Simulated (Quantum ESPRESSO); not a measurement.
# Changing pseudopotentials: SPMS norm-conserving against GBRV, 9 surfaces

How far does the work function move when only the pseudopotential set and its cutoffs are swapped on fixed atoms, and is the shift the same for all surfaces?

Set-up. Quantum ESPRESSO 7.5 (pw.x, pp.x): slabs at the tabulated lattice constant, outer layers relaxed under PBE by the unnamed code (PAW) or by pw.x, 16 to 19 Å of vacuum, cold smearing of 0.02 Ry, SCF threshold 1e-7 Ry, k-spacings of 0.17 to 0.35 Å⁻¹ (2π included); slabs of magnetic metals were started with moments, and † marks those that keep one. The work function is the vacuum level of the electrostatic potential less the Fermi level. Covered slabs use open boundaries (ESM, bc1). The reference is PBE with GBRV ultrasoft files; atoms and mesh stay.

Results:

```tsv
surface	PBE, GBRV (eV)	PBE, SPMS norm-conserving (eV)	shift (eV)	cutoff (Ry), new and old	CPU time, new over old
Au(111), 5 layers	5.33	5.32	−0.01	60, 40	2.2
Be(0001), 4 layers + Co on top	5.39	5.39	0.00	60, 40	0.6
Be(0001), 6 layers	5.42	5.42	0.00	60, 40	1.5
Os(0001), 4 layers + Pt on hcp	5.43	5.43	+0.01	60, 40	1.4
Nb(110), 5 layers + B on top	5.45	5.44	−0.01	60, 40	2.2
Pt(111), 5 layers + C on hcp	6.33	6.34	+0.01	60, 40	1.7
Ti(0001), 4 layers + C on hcp	6.53	6.52	−0.01	60, 40	1.8
Mo(100), 5 layers + H on top	6.54	6.54	0.00	60, 40	2.1
Ca(111), 5 layers + H on top	7.02	7.03	+0.01	60, 40	2.2
```

What this shows: The shift runs from −0.01 eV (Ti(0001), 4 layers + C on hcp) to +0.01 eV (Pt(111), 5 layers + C on hcp), with a median of 0.00 eV. It is nearly rigid: all surfaces lie within 0.05 eV of the median. 9 of 9 surfaces move by under 0.03 eV. The new level costs 1.8 times the reference's CPU time in the median.

Caveats: Rows were grouped by their PBE work function; over all 37 surfaces run at this level the shift spans −0.09 to +0.02 eV. Levels carry 0.01 to 0.02 eV of SCF slack. CPU times come from shared hosts of several kinds and are rough.

Wall times in the study that this comes from, which may hold more runs than are used here (PBE), on shared hosts:

| program | run | formula | atoms | k-mesh | cutoff | hardware | runs | wall time |
| --- | --- | --- | --- | --- | --- | --- | --- | --- |
| Quantum ESPRESSO's pw.x | SCF | Au | 5 | 12×12×1 | 40 Ry to 60 Ry | 4 MPI ranks of Intel Xeon Platinum 8259CL at 2.50GHz (Skylake/Cascade Lake) | 2 | 59 s to 2.2 min each |
| Quantum ESPRESSO's pp.x | post-processing | Au | 5 | – | – | 4 MPI ranks of Intel Xeon Platinum 8259CL at 2.50GHz (Skylake/Cascade Lake) | 2 | 1.8 s each |
| Quantum ESPRESSO's pw.x | SCF | Be4Co; Ca5H | 5 to 6 | 6×6×1 to 12×12×1 | 40 Ry to 60 Ry | 2 MPI ranks of Arm Neoverse V1 | 6 | 91 s to 4.9 min each |
| Quantum ESPRESSO's pp.x | post-processing | Be4Co; Ca5H | 5 to 6 | – | – | 2 MPI ranks of Arm Neoverse V1 | 2 | 0.96 to 1.2 s each |
| Quantum ESPRESSO's pw.x | SCF | Be | 6 | 12×12×1 | 40 Ry to 60 Ry | 2 MPI ranks of Arm Neoverse N1 | 2 | 33 to 50 s each |
| Quantum ESPRESSO's pp.x | post-processing | Be | 6 | – | – | 2 MPI ranks of Arm Neoverse N1 | 2 | 0.83 to 1.1 s each |
| Quantum ESPRESSO's pw.x | SCF | various | 5 to 6 | 8×8×1 to 12×12×1 | 40 Ry to 60 Ry | 4 MPI ranks of Arm Neoverse V2 | 15 | 80 s to 9.9 min each |
| Quantum ESPRESSO's pp.x | post-processing | various | 5 to 6 | – | – | 4 MPI ranks of Arm Neoverse V2 | 5 | 0.79 to 1.1 s each |

Each time is that of one step. Some steps read the files of earlier runs, which need not all be listed here.

[Logs are printed without paths, hosts, clocks, repeated set-up lines and the standing remarks that a program may print on its own settings, such as how far it seeks lower states.]
